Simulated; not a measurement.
# Simulated STM of Pt(100)-p(2x2)-Te, hollow site, part 2 of 2

Wanted: filled- and empty-state images of Pt(100)-p(2x2)-Te, hollow site.

Plane-wave DFT, PBEsol, built-in PAW (the session's first sound run).

So far, work function, upper face (eV): step 2 (relaxation) 4.56.

### 3. Band densities for the images (continued)

Band density in the ca plane at fractional y = 0.250, with atoms of Pt and Te within 0.2 Å of it.

Values in units of 1e-1 Å⁻³, 8 rows by 16 columns, each cell a mean:
```
1.0 1.9 0.4 0.2 0.6 1.8 0.3 0.3 0.1 0.1 0.0 0.0 0.0 0.0 0.0 0.0
4.1 8.7 2.7 0.1 2.8 6.3 1.3 0.1 0.1 0.0 0.0 0.0 0.0 0.0 0.0 0.0
3.1 6.5 1.9 0.1 2.1 5.2 1.0 0.2 0.1 0.0 0.0 0.0 0.0 0.0 0.0 0.0
0.7 1.0 0.2 0.2 0.3 0.9 0.2 0.3 0.1 0.1 0.0 0.0 0.0 0.0 0.0 0.0
1.1 2.0 0.4 0.2 0.6 1.9 0.3 0.2 0.2 0.3 0.1 0.0 0.0 0.0 0.0 0.0
4.5 9.5 2.9 0.1 3.2 6.8 1.4 0.1 0.2 0.4 0.3 0.0 0.0 0.0 0.0 0.0
3.4 7.0 2.0 0.1 2.4 5.6 1.0 0.1 0.2 0.4 0.2 0.0 0.0 0.0 0.0 0.0
0.7 1.0 0.2 0.2 0.3 0.9 0.2 0.2 0.2 0.2 0.1 0.0 0.0 0.0 0.0 0.0
```
Columns run along c (16.0 Å, from fractional 0.29 to 0.93 of the cell), rows up along a (5.5 Å). Atoms in or near the plane, at fractional coordinates: Pt at (0.34, 0.25), Pt at (0.34, 0.75), Pt at (0.50, 0.25), Pt at (0.50, 0.75), Te at (0.65, 0.25).

By hand: a state at energy E under a flat barrier decays with κ = 0.512 √(barrier in eV) Å⁻¹. For the window at +0.2 V the mean barrier is 4.54 − (+0.10) = 4.44 eV, so κ = 1.08 Å⁻¹ for states at the zone centre; the fit gives 1.22 Å⁻¹. It is larger, as for states with momentum along the surface, which decay faster.

Over the biases and setpoints the corrugation runs from 1.0 to 1.6 Å.

### 4. A changed input

A run with a changed input: it repeats the earlier run that gave the images with kpoints.mp_grid.grid from [12, 12, 1] to [3, 3, 1]; its output block differs too.

input.yaml reads:

```yaml
crystal:
  lattice:
    - [5.5437171645, 0.0, 0.0]
    - [0.0, 5.5437171645, 0.0]
    - [0.0, 0.0, 24.8715581839]
  atoms:
    - { symbol: Pt, position: [0.25, 0.25, 0.3417558296] }
    - { symbol: Pt, position: [0.25, 0.75, 0.3417558296] }
    - { symbol: Pt, position: [0.75, 0.25, 0.3417558296] }
    - { symbol: Pt, position: [0.75, 0.75, 0.3417558296] }
    - { symbol: Pt, position: [0.0, 0.0, 0.4205607032] }
    - { symbol: Pt, position: [0.0, 0.5, 0.4205607032] }
    - { symbol: Pt, position: [0.5, 0.0, 0.4205607032] }
    - { symbol: Pt, position: [0.5, 0.5, 0.4205607032] }
    - { symbol: Pt, position: [0.25, 0.25, 0.4981521202] }
    - { symbol: Pt, position: [0.25, 0.75, 0.4987025504] }
    - { symbol: Pt, position: [0.75, 0.25, 0.4987025504] }
    - { symbol: Pt, position: [0.75, 0.75, 0.5003875709] }
    - { symbol: Pt, position: [-0.0065630936, -0.0065630936, 0.5783067644] }
    - { symbol: Pt, position: [-0.0065630936, 0.5065630936, 0.5783067644] }
    - { symbol: Pt, position: [0.5065630936, -0.0065630936, 0.5783067644] }
    - { symbol: Pt, position: [0.5065630936, 0.5065630936, 0.5783067644] }
    - { symbol: Te, position: [0.25, 0.25, 0.6451503341] }
kpoints:
  mp_grid: { grid: [3, 3, 1] }
hamiltonian:
  xc: pbesol
scf:
  occupations: { method: fermi_dirac, width: 0.05 }
  convergence: { dr2_threshold: 1.0e-09 }
  n_extra_bands: 33
efield:
  axis: 3
  dipole_correction: true
  ramp_position: 0.97
  ramp_width: 0.06
output:
  band_densities: [{ e_range: [-0.7, 0] }, { e_range: [0, 0.7] }]
  write_potential: true
  write_density: true
  volumetric_format: npy
```

Run with:

```sh
> dft run input.yaml --threads 4 --pin off --max-ram 12288MiB --backend cpu --events-out ev --progress --plain --runs-dir out
```

Run time: 29 s. Hardware: 4 threads of Arm Neoverse V1, shared host; peak memory 2 GiB; 1.8 min of CPU time.

```
                      quantity  this run  earlier run  difference
work function, upper face (eV)     4.620        4.543       0.077
work function, lower face (eV)     5.806        5.805      7.5e-4
 dipole along the normal (e·Å)    0.2015       0.2144      -0.013
decay constant at -0.7 V (Å⁻¹)     1.232        1.247      -0.015
decay constant at +0.7 V (Å⁻¹)     1.218        1.135       0.083
```

What moves beyond 0.01 in its unit (for the dipole 0.5 % and 5e-5 e·Å): dipole along the normal (-0.0129 e·Å), decay constant at +0.7 V (+0.0828 Å⁻¹), work function, upper face (+0.0767 eV) and decay constant at -0.7 V (-0.0148 Å⁻¹).

The change shows in the results, which are not taken further.

### 5. The same run with other settings

This step: plane-wave DFT, PBEsol, built-in PAW; Tersoff-Hamann images, but for the change named below.

Another changed input: it repeats the earlier run that gave the images with hamiltonian.xc from pbesol to rpbe, basis.ecutwfc to 200 eV and scf.algorithm to direct_min; its output block differs too.

input.yaml: that of step 4 with these lines changed.

```diff
@@ -24,5 +24,5 @@
 kpoints:
-  mp_grid: { grid: [3, 3, 1] }
+  mp_grid: { grid: [12, 12, 1] }
 hamiltonian:
-  xc: pbesol
+  xc: rpbe
 scf:
@@ -31,2 +31,3 @@
   n_extra_bands: 33
+  algorithm: direct_min
 efield:
@@ -41 +42,3 @@
   volumetric_format: npy
+basis:
+  ecutwfc: "200 eV"
```

Elapsed: 12 min, on 4 threads; peak memory 4.1 GiB.

```
                                      quantity  this run  earlier run  difference
                work function, upper face (eV)     4.873        4.543        0.33
                work function, lower face (eV)     6.004        5.805        0.20
                 dipole along the normal (e·Å)    0.1916       0.2144      -0.023
                decay constant at -0.7 V (Å⁻¹)     1.200        1.247      -0.047
corrugation at -0.7 V, setpoint from 2.5 Å (Å)     1.541        1.560      -0.019
                decay constant at +0.7 V (Å⁻¹)     1.111        1.135      -0.023
```

What moves beyond 0.01 in its unit (for the dipole 0.5 % and 5e-5 e·Å, for corrugations under 0.1 Å a tenth of their size): work function, upper face (+0.33 eV), dipole along the normal (-0.0227 e·Å), work function, lower face (+0.199 eV), decay constant at -0.7 V (-0.0465 Å⁻¹) and decay constant at +0.7 V (-0.0235 Å⁻¹), among others.

With this change the program also warns of density in the ramp of the sawtooth; these numbers are not the system's.

### 6. What came out

```yaml
work_function: 4.54 eV
filled_states_sample_bias_minus_0p2_v_setpoint_the_mean_density_at_4_a: corrugation 1.2 Å, highest over Te
filled_states_sample_bias_minus_0p7_v_setpoint_the_mean_density_at_2p5_a: corrugation 1.6 Å, highest over Te
filled_states_sample_bias_minus_0p7_v_setpoint_the_mean_density_at_4_a: corrugation 1.2 Å, highest over Te
filled_states_sample_bias_minus_1p5_v_setpoint_the_mean_density_at_2p5_a: corrugation 1.6 Å, highest over Te
filled_states_sample_bias_minus_1p5_v_setpoint_the_mean_density_at_4_a: corrugation 1.2 Å, highest over Te
empty_states_sample_bias_plus_0p2_v_setpoint_the_mean_density_at_4_a: corrugation 1.0 Å, highest over Te
empty_states_sample_bias_plus_0p7_v_setpoint_the_mean_density_at_4_a: corrugation 1.1 Å, highest over Te
empty_states_sample_bias_plus_1p5_v_setpoint_the_mean_density_at_4_a: corrugation 1.1 Å, highest over Te
```

**Reading.** The bright spots lie over Te in the filled states and over Te in the empty states, with corrugations from 1.0 to 1.6 Å. Between 3 and 5 Å the density falls as exp(−2κz) with κ from 1.11 to 1.29 Å⁻¹, so the current drops by a factor of 9.3 to 13 per ångström. The Tersoff-Hamann model takes an s-wave tip and leaves out forces between tip and sample. Images nearer than 3 Å are at the edge of what it can describe. The in-plane cell was held at the value typed in, not relaxed. Spin-orbit coupling is left out, which matters for the bands of elements this heavy.

[Logs are printed without paths, hosts, clocks, repeated set-up lines and the standing remarks that a program may print on its own settings, such as how far it seeks lower states.]

[Hosts, paths, dates, database ids (printed as entryN), source tags and the programs' standing remarks are cut or masked in the printed files.]
